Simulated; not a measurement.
# Transmission past a defect: (2,2) SiC nanotube, vacancy of one C

Wanted: the relaxed defect and the transmission past it, beside the channels of the perfect wire.

Main program and level: unnamed code; DFT PBE, plane waves, PAW; relaxation of a wire's period, in the first sound run; inputs show where later runs differ.

**1. Set-up**

The cell holds 8 atoms: 4 Si and 4 C. Its edges and angles: a = 10.219 Å, b = 10.219 Å, c = 3.100 Å, α = 90.0°, β = 90.0°, γ = 90.0°. Vacuum lies along a and b. The structure's axis is c.

**2. Relaxation of atoms and period**

Band widths follow the bond lengths, so the wire is relaxed first. The atoms and the third cell vector are free; the box across stays fixed as vacuum. A Fermi-Dirac smearing is set since the result may be a metal. The pressure printed is a third of the stress's trace over the whole box, vacuum included; only the stress along the axis is relaxed.

Input file input.yaml:

```yaml
crystal:
  lattice:
    - [10.219, 0.0, 0.0]
    - [0.0, 10.219, 0.0]
    - [0.0, 0.0, 3.1003709455]
  atoms:
    - { symbol: Si, position: [0.332713573, 0.499982786, 0.0] }
    - { symbol: C, position: [0.416348179, 0.355123398, 0.0] }
    - { symbol: C, position: [0.583617392, 0.644842174, 0.0] }
    - { symbol: Si, position: [0.667251999, 0.499982786, 0.0] }
    - { symbol: C, position: [0.355123398, 0.583617392, 0.5] }
    - { symbol: Si, position: [0.499982786, 0.667251999, 0.5] }
    - { symbol: Si, position: [0.499982786, 0.332713573, 0.5] }
    - { symbol: C, position: [0.644842174, 0.416348179, 0.5] }
kpoints:
  mp_grid: { grid: [1, 1, 26] }
scf:
  occupations: { method: fermi_dirac, width: 0.05 }
hamiltonian:
  xc: pbe
relax:
  cell: { fix: [a, b, alpha, beta, gamma] }
  max_steps: 60
```

The run is started by

```
$ dft run input.yaml --threads 4 --pin off --max-ram 16384MiB --backend cpu --events-out ev --progress --plain --runs-dir out
```

Numbers of over 12 decimals in the logs are rounded to 6 here.

Log:

```text
Engine: dft, aarch64-unknown-linux-gnu
Pseudopotentials: kind: paw
Pseudopotential: Si, paw, valence charge 4, recommended cutoff 420 eV (normal), Si.paw
Pseudopotential: C, paw, valence charge 4, recommended cutoff 420 eV (normal), C.paw
Functional definition: PBE
  parameter kappa = 0.804
  parameter beta = 0.066725
  exchange = pbe_x(kappa = kappa, mu = beta*pi^2/3)
  correlation = pbe_c(beta = beta)
Crystal: 8 atoms, lattice volume = 323.765 Å³
Basis set: ecut = 420 eV, 6295 PW (Γ), exchange–correlation on 144×144×48 points (8 copies of the dense FFT grid, shifted against one another)
Bands: 24, of which v1, the nominal top of the filled ones, is band 16 counted from 1 (15 counted from 0)
Symmetry: 8 space group operations
Space group: P42/m (ITA 84), of the structure as read, at distance tolerance 6.9e-5 Å
k-points: 14 of 26
Non-local potential: Si, projectors of the file, l = 0: 2, l = 1: 2, l = 2: 2
Non-local potential: C, projectors of the file, l = 0: 2, l = 1: 2, l = 2: 1
PAW form: soft (Blöchl's): semilocal exchange-correlation on the pseudo side does not see the compensation charge
PAW one-centre angular grid: Si, 110 points (default); XC on 64 Gauss nodes
PAW one-centre angular grid: C, 110 points (default); XC on 64 Gauss nodes
Initial density: superposition of atomic densities (neutral atoms: chi_scale 0, normalization atom), corrected by the library's trained network
Initial wavefunctions: pseudopotential atomic-orbital guess
Functional: x = pbe(κ = 0.804, μ = 0.219515), c = pbe(β = 0.066725)
SCF iter   1: F=—  HF=-3539.682852 eV  |F-HF|=—  |Δ(HF+E_count)|=         —  Δρ=4.37e-3  dr2=5.11e-2  ethr=1.77e-3  ⟨swp⟩=9.3  Hψ=2383  notcnv=0  defer=1
preconditioner: auto → Resta (q_TF=auto, 1.855 Å⁻¹)  ε∞=2.5  [insulator: Δε(μ)=0.664 eV  Ē_g=9.647 eV  σ=0.050 eV  W_gap=1.00  n_scr=28 (ndim 8)  ℏωp=11.7 eV  f_vac=0.564  D(μ)=0.01/eV (n_scr^D=0)  ε∞_Penn≈2.5  vacuum switching on, ρ_ref=6.7e-3 e/Å³]
SCF iter   2: F=—  HF=-3539.679365 eV  |F-HF|=—  |Δ(HF+E_count)|=   3.49e-3  Δρ=2.17e-3  dr2=8.94e-3  ethr=1.60e-4  ⟨swp⟩=2.9  Hψ=739  notcnv=0  defer=28
SCF iter   3: F=—  HF=-3539.681101 eV  |F-HF|=—  |Δ(HF+E_count)|=   1.74e-3  Δρ=6.20e-4  dr2=1.39e-3  ethr=2.79e-5  ⟨swp⟩=2.9  Hψ=590  notcnv=0  defer=28
SCF iter   4: F=—  HF=-3539.681179 eV  |F-HF|=—  |Δ(HF+E_count)|=   7.89e-5  Δρ=1.48e-4  dr2=7.70e-5  ethr=4.35e-6  ⟨swp⟩=2.5  Hψ=541  notcnv=0  defer=28
SCF iter   5: F=—  HF=-3539.681400 eV  |F-HF|=—  |Δ(HF+E_count)|=   2.21e-4  Δρ=4.18e-5  dr2=4.87e-6  ethr=2.41e-7  ⟨swp⟩=2.3  Hψ=513  notcnv=0  defer=28
SCF iter   6: F=—  HF=-3539.681406 eV  |F-HF|=—  |Δ(HF+E_count)|=   5.60e-6  Δρ=6.02e-6  dr2=1.39e-7  ethr=1.52e-8  ⟨swp⟩=2.3  Hψ=544  notcnv=0  defer=28
SCF iter   7: F=-3539.681406 eV  HF=-3539.681406 eV  |F-HF|=2.56e-9  |Δ(HF+E_count)|=   1.74e-7  Δρ=1.10e-6  dr2=3.76e-9  ethr=3.13e-10  ⟨swp⟩=5.0  Hψ=1240  notcnv=0
SCF 1 converged in 7 iterations: F = -3539.681406 eV  dr2 = 3.76e-9
  greatest PAW one-centre occupation: 0.663 electrons in one spin orbital (limit 2), on the C atom at site 7 (counted from 0), in its partial waves of l = 0
relax step   1: F+E_penalty+E_count = -3539.68140590 eV  Δ(F+E_penalty+E_count) = +0.000e0 eV  max|allowed force component| = 3.227e0 eV/Å  Δτ_max = 0.0000 Å  P = +4.433 GPa  Ω = 323.765 Å³  fix = [a, b, alpha, beta, gamma]  reactions: a +4.225, b +4.225 GPa  (7 SCF iters, dr2 threshold 1.00e-7 eV, accepted)
Crystal: 8 atoms, lattice volume = 329.221 Å³
Basis set: ecut = 420 eV, 6431 PW (Γ), exchange–correlation on 144×144×48 points (8 copies of the dense FFT grid, shifted against one another)
Initial density: handed on by an earlier stage of this run
Initial wavefunctions: those handed on with the density
iter 1 solved again at ethr=2.17e-3 eV; its pass at ethr=3.10e-3 eV (dr2=6.93e-1 eV) is discarded
SCF iter   1: F=—  HF=-3540.858691 eV  |F-HF|=—  |Δ(HF+E_count)|=         —  Δρ=9.73e-3  dr2=6.68e-1  ethr=2.17e-3  ⟨swp⟩=1.1  Hψ=2126  notcnv=0
preconditioner: auto → Resta (q_TF=auto, 1.850 Å⁻¹)  ε∞=2.5  [insulator: Δε(μ)=0.974 eV  Ē_g=9.552 eV  σ=0.050 eV  W_gap=1.00  n_scr=28 (ndim 8)  ℏωp=11.6 eV  f_vac=0.575  D(μ)=0.00/eV (n_scr^D=0)  ε∞_Penn≈2.5  vacuum switching on, ρ_ref=6.6e-3 e/Å³]
SCF iter   2: F=—  HF=-3540.670328 eV  |F-HF|=—  |Δ(HF+E_count)|=   1.88e-1  Δρ=2.96e-3  dr2=2.05e-2  ethr=2.09e-3  ⟨swp⟩=3.1  Hψ=666  notcnv=0  defer=2
SCF iter   3: F=—  HF=-3540.665181 eV  |F-HF|=—  |Δ(HF+E_count)|=   5.15e-3  Δρ=1.06e-3  dr2=2.37e-3  ethr=6.41e-5  ⟨swp⟩=2.2  Hψ=607  notcnv=0  defer=2
SCF iter   4: F=—  HF=-3540.665046 eV  |F-HF|=—  |Δ(HF+E_count)|=   1.35e-4  Δρ=1.47e-4  dr2=5.39e-5  ethr=7.41e-6  ⟨swp⟩=2.9  Hψ=556  notcnv=0  defer=2
SCF iter   5: F=—  HF=-3540.665149 eV  |F-HF|=—  |Δ(HF+E_count)|=   1.03e-4  Δρ=6.43e-5  dr2=1.84e-5  ethr=1.69e-7  ⟨swp⟩=2.0  Hψ=558  notcnv=0  defer=2
SCF iter   6: F=-3540.665146 eV  HF=-3540.665146 eV  |F-HF|=1.20e-7  |Δ(HF+E_count)|=   2.67e-6  Δρ=1.42e-5  dr2=5.60e-7  ethr=2.50e-9  ⟨swp⟩=4.4  Hψ=1578  notcnv=0
SCF 2 converged in 6 iterations: F = -3540.665146 eV  dr2 = 5.60e-7
  greatest PAW one-centre occupation: 0.654 electrons in one spin orbital (limit 2), on the C atom at site 7 (counted from 0), in its partial waves of l = 0
relax step   2: F+E_penalty+E_count = -3540.66514581 eV  Δ(F+E_penalty+E_count) = -9.837e-1 eV  max|allowed force component| = 1.647e0 eV/Å  Δτ_max = 0.0916 Å  P = +1.544 GPa  Ω = 329.221 Å³  energy of the carried Pulay correction = -2.323e-3 eV  fix = [a, b, alpha, beta, gamma]  reactions: a +1.901, b +1.901 GPa  (6 SCF iters, dr2 threshold 8.00e-7 eV, accepted)
Crystal: 8 atoms, lattice volume = 330.514 Å³
Basis set: ecut = 420 eV, 6447 PW (Γ), exchange–correlation on 144×144×48 points (8 copies of the dense FFT grid, shifted against one another)
iter 1 solved again at ethr=2.03e-3 eV; its pass at ethr=3.10e-3 eV (dr2=6.51e-1 eV) is discarded
SCF iter   1: F=—  HF=-3541.147942 eV  |F-HF|=—  |Δ(HF+E_count)|=         —  Δρ=1.09e-2  dr2=6.04e-1  ethr=2.03e-3  ⟨swp⟩=1.0  Hψ=2339  notcnv=0
preconditioner: auto → Resta (q_TF=auto, 1.849 Å⁻¹)  ε∞=2.4  [insulator: Δε(μ)=1.624 eV  Ē_g=9.695 eV  σ=0.050 eV  W_gap=1.00  n_scr=28 (ndim 8)  ℏωp=11.6 eV  f_vac=0.581  D(μ)=0.00/eV (n_scr^D=0)  ε∞_Penn≈2.4  vacuum switching on, ρ_ref=6.8e-3 e/Å³]
SCF iter   2: F=—  HF=-3540.986793 eV  |F-HF|=—  |Δ(HF+E_count)|=   1.61e-1  Δρ=4.20e-3  dr2=4.09e-2  ethr=1.89e-3  ⟨swp⟩=2.8  Hψ=607  notcnv=0
SCF iter   3: F=—  HF=-3540.978735 eV  |F-HF|=—  |Δ(HF+E_count)|=   8.06e-3  Δρ=1.57e-3  dr2=5.09e-3  ethr=1.28e-4  ⟨swp⟩=2.1  Hψ=632  notcnv=0
[...]
relax step   7: F+E_penalty+E_count = -3540.99384790 eV  Δ(F+E_penalty+E_count) = +5.494e-3 eV  max|allowed force component| = 2.118e-1 eV/Å  Δτ_max = 0.1960 Å  P = -0.566 GPa  Ω = 329.545 Å³  energy of the carried Pulay correction = -2.460e-3 eV  fix = [a, b, alpha, beta, gamma]  (8 SCF iters, dr2 threshold 7.77e-8 eV, rejected (line search))
relax step   8: F+E_penalty+E_count = -3541.00250703 eV  Δ(F+E_penalty+E_count) = -3.166e-3 eV  max|allowed force component| = 1.320e-2 eV/Å  Δτ_max = 0.0703 Å  P = +0.005 GPa  Ω = 330.098 Å³  energy of the carried Pulay correction = -2.693e-3 eV  fix = [a, b, alpha, beta, gamma]  reactions: a +0.022, b +0.022 GPa  (9 SCF iters, accepted)
relax step   9: F+E_penalty+E_count = -3541.00518911 eV  Δ(F+E_penalty+E_count) = -2.682e-3 eV  max|allowed force component| = 5.711e-2 eV/Å  Δτ_max = 0.0982 Å  P = -0.103 GPa  Ω = 330.096 Å³  energy of the carried Pulay correction = -2.692e-3 eV  fix = [a, b, alpha, beta, gamma]  reactions: a -0.122, b -0.122 GPa  (8 SCF iters, dr2 threshold 1.09e-8 eV, accepted)
relax step  10: F+E_penalty+E_count = -3541.00588188 eV  Δ(F+E_penalty+E_count) = -6.928e-4 eV  max|allowed force component| = 8.749e-2 eV/Å  Δτ_max = 0.0833 Å  P = -0.208 GPa  Ω = 329.922 Å³  energy of the carried Pulay correction = -2.619e-3 eV  fix = [a, b, alpha, beta, gamma]  reactions: a -0.256, b -0.256 GPa  (7 SCF iters, dr2 threshold 2.04e-7 eV, accepted)
relax step  11: F+E_penalty+E_count = -3541.00722491 eV  Δ(F+E_penalty+E_count) = -1.343e-3 eV  max|allowed force component| = 2.759e-2 eV/Å  Δτ_max = 0.0139 Å  P = -0.022 GPa  Ω = 329.779 Å³  energy of the carried Pulay correction = -2.559e-3 eV  fix = [a, b, alpha, beta, gamma]  reactions: a -0.046, b -0.046 GPa  (5 SCF iters, dr2 threshold 4.78e-7 eV, accepted)
relax step  12: F+E_penalty+E_count = -3541.00782459 eV  Δ(F+E_penalty+E_count) = -5.997e-4 eV  max|allowed force component| = 2.921e-3 eV/Å  Δτ_max = 0.0284 Å  P = +0.002 GPa  Ω = 329.975 Å³  energy of the carried Pulay correction = -2.641e-3 eV  fix = [a, b, alpha, beta, gamma]  reactions: a +0.000, b +0.000 GPa  (7 SCF iters, dr2 threshold 4.76e-8 eV, accepted)
relax step  13: F+E_penalty+E_count = -3541.00835403 eV  Δ(F+E_penalty+E_count) = -5.294e-4 eV  max|allowed force component| = 2.432e-2 eV/Å  Δτ_max = 0.0612 Å  P = -0.043 GPa  Ω = 329.974 Å³  energy of the carried Pulay correction = -2.641e-3 eV  fix = [a, b, alpha, beta, gamma]  reactions: a -0.055, b -0.055 GPa  (9 SCF iters, accepted)
relax step  14: F+E_penalty+E_count = -3541.00848899 eV  Δ(F+E_penalty+E_count) = -1.350e-4 eV  max|allowed force component| = 1.120e-2 eV/Å  Δτ_max = 0.0178 Å  P = -0.026 GPa  Ω = 329.994 Å³  energy of the carried Pulay correction = -2.649e-3 eV  fix = [a, b, alpha, beta, gamma]  reactions: a -0.029, b -0.029 GPa  (7 SCF iters, dr2 threshold 3.70e-8 eV, accepted)
relax step  15: F+E_penalty+E_count = -3541.00854809 eV  Δ(F+E_penalty+E_count) = -5.910e-5 eV  max|allowed force component| = 1.729e-3 eV/Å  Δτ_max = 0.0133 Å  P = +0.003 GPa  Ω = 329.966 Å³  energy of the carried Pulay correction = -2.637e-3 eV  fix = [a, b, alpha, beta, gamma]  reactions: a -0.002, b -0.002 GPa  (7 SCF iters, dr2 threshold 7.84e-9 eV, accepted)
Initial wavefunctions: pseudopotential atomic-orbital guess (no wavefunctions were taken with the density)
iter 1 solved again at ethr=5.08e-7 eV; its pass at ethr=3.10e-3 eV (dr2=1.62e-4 eV) is discarded
SCF iter   1: F=—  HF=-3541.011736 eV  |F-HF|=—  |Δ(HF+E_count)|=         —  Δρ=5.69e-5  dr2=1.51e-6  ethr=5.08e-7  ⟨swp⟩=4.0  Hψ=3486  notcnv=0
preconditioner: auto → Resta (q_TF=auto, 1.849 Å⁻¹)  ε∞=2.4  [insulator: Δε(μ)=1.513 eV  Ē_g=9.791 eV  σ=0.050 eV  W_gap=1.00  n_scr=28 (ndim 8)  ℏωp=11.6 eV  f_vac=0.576  D(μ)=0.00/eV (n_scr^D=0)  ε∞_Penn≈2.4  vacuum switching on, ρ_ref=7.0e-3 e/Å³]
SCF iter   2: F=—  HF=-3541.011897 eV  |F-HF|=—  |Δ(HF+E_count)|=   1.60e-4  Δρ=2.89e-5  dr2=3.36e-7  ethr=4.72e-9  ⟨swp⟩=2.2  Hψ=588  notcnv=0
SCF iter   3: F=—  HF=-3541.011901 eV  |F-HF|=—  |Δ(HF+E_count)|=   4.73e-6  Δρ=6.65e-6  dr2=4.72e-8  ethr=1.05e-9  ⟨swp⟩=2.4  Hψ=556  notcnv=0
SCF iter   4: F=—  HF=-3541.011902 eV  |F-HF|=—  |Δ(HF+E_count)|=   1.78e-7  Δρ=5.30e-7  dr2=5.46e-10  ethr=1.47e-10  ⟨swp⟩=2.0  Hψ=544  notcnv=0
SCF iter   5: F=-3541.011902 eV  HF=-3541.011902 eV  |F-HF|=1.16e-10  |Δ(HF+E_count)|=  3.17e-10  Δρ=1.68e-7  dr2=3.38e-11  ethr=1.00e-12  ⟨swp⟩=6.0  Hψ=1470  notcnv=0
SCF 16 converged in 5 iterations: F = -3541.011902 eV  dr2 = 3.38e-11
relax step  16: F+E_penalty+E_count = -3541.01190160 eV  Δ(F+E_penalty+E_count) = -3.354e-3 eV  max|allowed force component| = 2.118e-3 eV/Å  Δτ_max = 0.0000 Å  P = +0.023 GPa  Ω = 329.966 Å³  fix = [a, b, alpha, beta, gamma]  reactions: a +0.014, b +0.014 GPa  stress off target by 4.28e-2 GPa on what of the cell is left free  SCF on the basis re-selected at this cell (its energy is not comparable with the rows above)  (5 SCF iters)
basis re-selected at this cell: Δ(F+E_penalty+E_count) = -3.354e-3 eV, ΔP = +0.020 GPa vs the last step (what re-selecting the basis moved, of the pressure what is left beyond the Pulay correction that the steps carried, after the strain that the cell walked since its last selection, with what the two solves' SCF thresholds leave and, on support functions, any second-order correction that the steps lacked; it is no m [...]
SCF converged after 5 iterations
Free energy (F): -3541.011902 eV
Harris-Foulkes:  -3541.011902 eV  (|F-HF|=1.16e-10)
Internal energy: -3541.011901 eV  (E = F + TS)
E sigma→0 (E₀):  -3541.011902 eV
Entropy (-TS):   -0.000000 eV (-0.000 meV/atom)
Fermi energy:    -0.765592 eV
--- Per-component energies (eV) ---
  E_band       = -233.387896
  E_kinetic    = 526.536019
  E_local      = -4075.140232  (includes V_loc(G=0)·N_el)
  E_nonlocal   = 208.886599
  E_hartree    = 1784.183456
  E_xc         = -414.392231
  E_vxc        = -426.728716  (∫ρ·V_xc dr)
  E_paw        = -2447.003816  (= ΣΔE_a)
  E_vpaw       = -35.308570  (= ΣTr[D̂ρ^β])
  E_aug_tail   = 0.000055  (compensation charges beyond the density's cutoff)
  E_ewald      = 875.918248
  E_smearing   = -0.000000  (= −TS)
  E_closure    = -0.000000  (closes the sum)
  Σ components = -3541.011902   (vs F -3541.011902, Δ=0.00e0)
--- Forces (eV/Å), atoms counted from 1 ---
  atom   1  Si     0.00124065    -0.00211816    -0.00000000
  atom   2  C     -0.00178317     0.00003337     0.00000000
  atom   3  C      0.00178317    -0.00003337    -0.00000000
  atom   4  Si    -0.00124065     0.00211816     0.00000000
  atom   5  C      0.00003337     0.00178317    -0.00000000
  atom   6  Si    -0.00211816    -0.00124065     0.00000000
  atom   7  Si     0.00211816     0.00124065    -0.00000000
  atom   8  C     -0.00003337    -0.00178317     0.00000000
  max |Σ_I F_I| component: 4.81e-19 eV/Å
--- Stress (GPa, compression-positive) ---
        0.013516       0.000000      -0.000000
       -0.000000       0.013516      -0.000000
       -0.000000      -0.000000       0.042777
  P = ⅓ Tr σ = 0.0233 GPa (0.233 kbar)
--- Relaxed structure (15 steps of the walk, 14 accepted, 1 SCFs on fresh bases) ---
  F+E_penalty+E_count = -3541.01190160 eV   max|allowed force component| = 2.118e-3 eV/Å   (the final SCF, on the basis selected at the relaxed cell)
  cell:  # Å, volume = 329.9659 Å³
    - [10.219, 0, 0]
    - [0, 10.219, 0]
    - [0, 0, 3.159747]
  atoms:
    - { symbol: Si, position: [0.347180, 0.460975, 0] }
    - { symbol: C, position: [0.456784, 0.321536, 0] }
    - { symbol: C, position: [0.543181, 0.678430, 0] }
    - { symbol: Si, position: [0.652786, 0.538990, 0] }
    - { symbol: C, position: [0.321536, 0.543181, 0.500000] }
    - { symbol: Si, position: [0.460975, 0.652786, 0.500000] }
    - { symbol: Si, position: [0.538990, 0.347180, 0.500000] }
    - { symbol: C, position: [0.678430, 0.456784, 0.500000] }
```

Wall time 33 s (4 threads of Arm Neoverse V1, shared host); peak memory 0.65 GiB; 2.1 min of CPU time.

Relaxation path:

| step | energy less that of the first step (eV) | largest force component (eV/Å) | pressure (GPa) | volume (Å³) |
| --- | --- | --- | --- | --- |
| 1 | 0.0000 | 3.2267 | 4.43 | 323.77 |
| 2 | -0.9837 | 1.6472 | 1.54 | 329.22 |
| 3 | -1.2973 | 0.2429 | -0.01 | 330.51 |
| 4 | -1.3082 | 0.1624 | 0.00 | 331.06 |
| 5 | -1.3144 | 0.0128 | 0.07 | 330.00 |
| 6 | -1.3179 | 0.0353 | -0.03 | 329.59 |
| 7 | -1.3124 | 0.2118 | -0.57 | 329.55 |
| 8 | -1.3211 | 0.0132 | 0.01 | 330.10 |
| 9 | -1.3238 | 0.0571 | -0.10 | 330.10 |
| 10 | -1.3245 | 0.0875 | -0.21 | 329.92 |
| 11 | -1.3258 | 0.0276 | -0.02 | 329.78 |
| 12 | -1.3264 | 0.0029 | 0.00 | 329.98 |
| 13 | -1.3269 | 0.0243 | -0.04 | 329.97 |
| 14 | -1.3271 | 0.0112 | -0.03 | 329.99 |
| 15 | -1.3271 | 0.0017 | 0.00 | 329.97 |
| 16* | -1.3305 | 0.0021 | 0.02 | 329.97 |

Relaxation steps marked * repeat the geometry before them on a plane-wave basis chosen anew for their cell, so energy and pressure can jump there. Relaxation step 7 was tried and not accepted.

Forces are held to the 8 operations that the run works with; a distortion that breaks them can't arise in this run.

| cell as run | before | after | change |
| --- | --- | --- | --- |
| c (Å) | 3.100 | 3.160 | +1.9 % |

The atoms that moved most (Å, along periodic axes as changes of fractional coordinates times the final cell, across vacuum about the mean position):

| atom | dx | dy | dz | length |
| --- | --- | --- | --- | --- |
| C2 | 0.413 | -0.343 | 0.000 | 0.537 |
| C8 | 0.343 | 0.413 | 0.000 | 0.537 |
| C5 | -0.343 | -0.413 | 0.000 | 0.537 |
| C3 | -0.413 | 0.343 | 0.000 | 0.537 |
| Si6 | -0.399 | -0.148 | 0.000 | 0.425 |
| Si1 | 0.148 | -0.399 | 0.000 | 0.425 |
| Si4 | -0.148 | 0.399 | 0.000 | 0.425 |
| Si7 | 0.399 | 0.148 | 0.000 | 0.425 |

This step gave:

```
cell length along the wire : 3.160 Å
```

The cell's length comes to 3.160 Å with spin left out.

(Part 1 of 5 ends here.)

[Logs are printed without paths, hosts, clocks, repeated set-up lines and the standing remarks that a program may print on its own settings, such as how far it seeks lower states.]

[Hosts, paths, dates, database ids (printed as entryN), source tags and the programs' standing remarks are cut or masked in the printed files.]
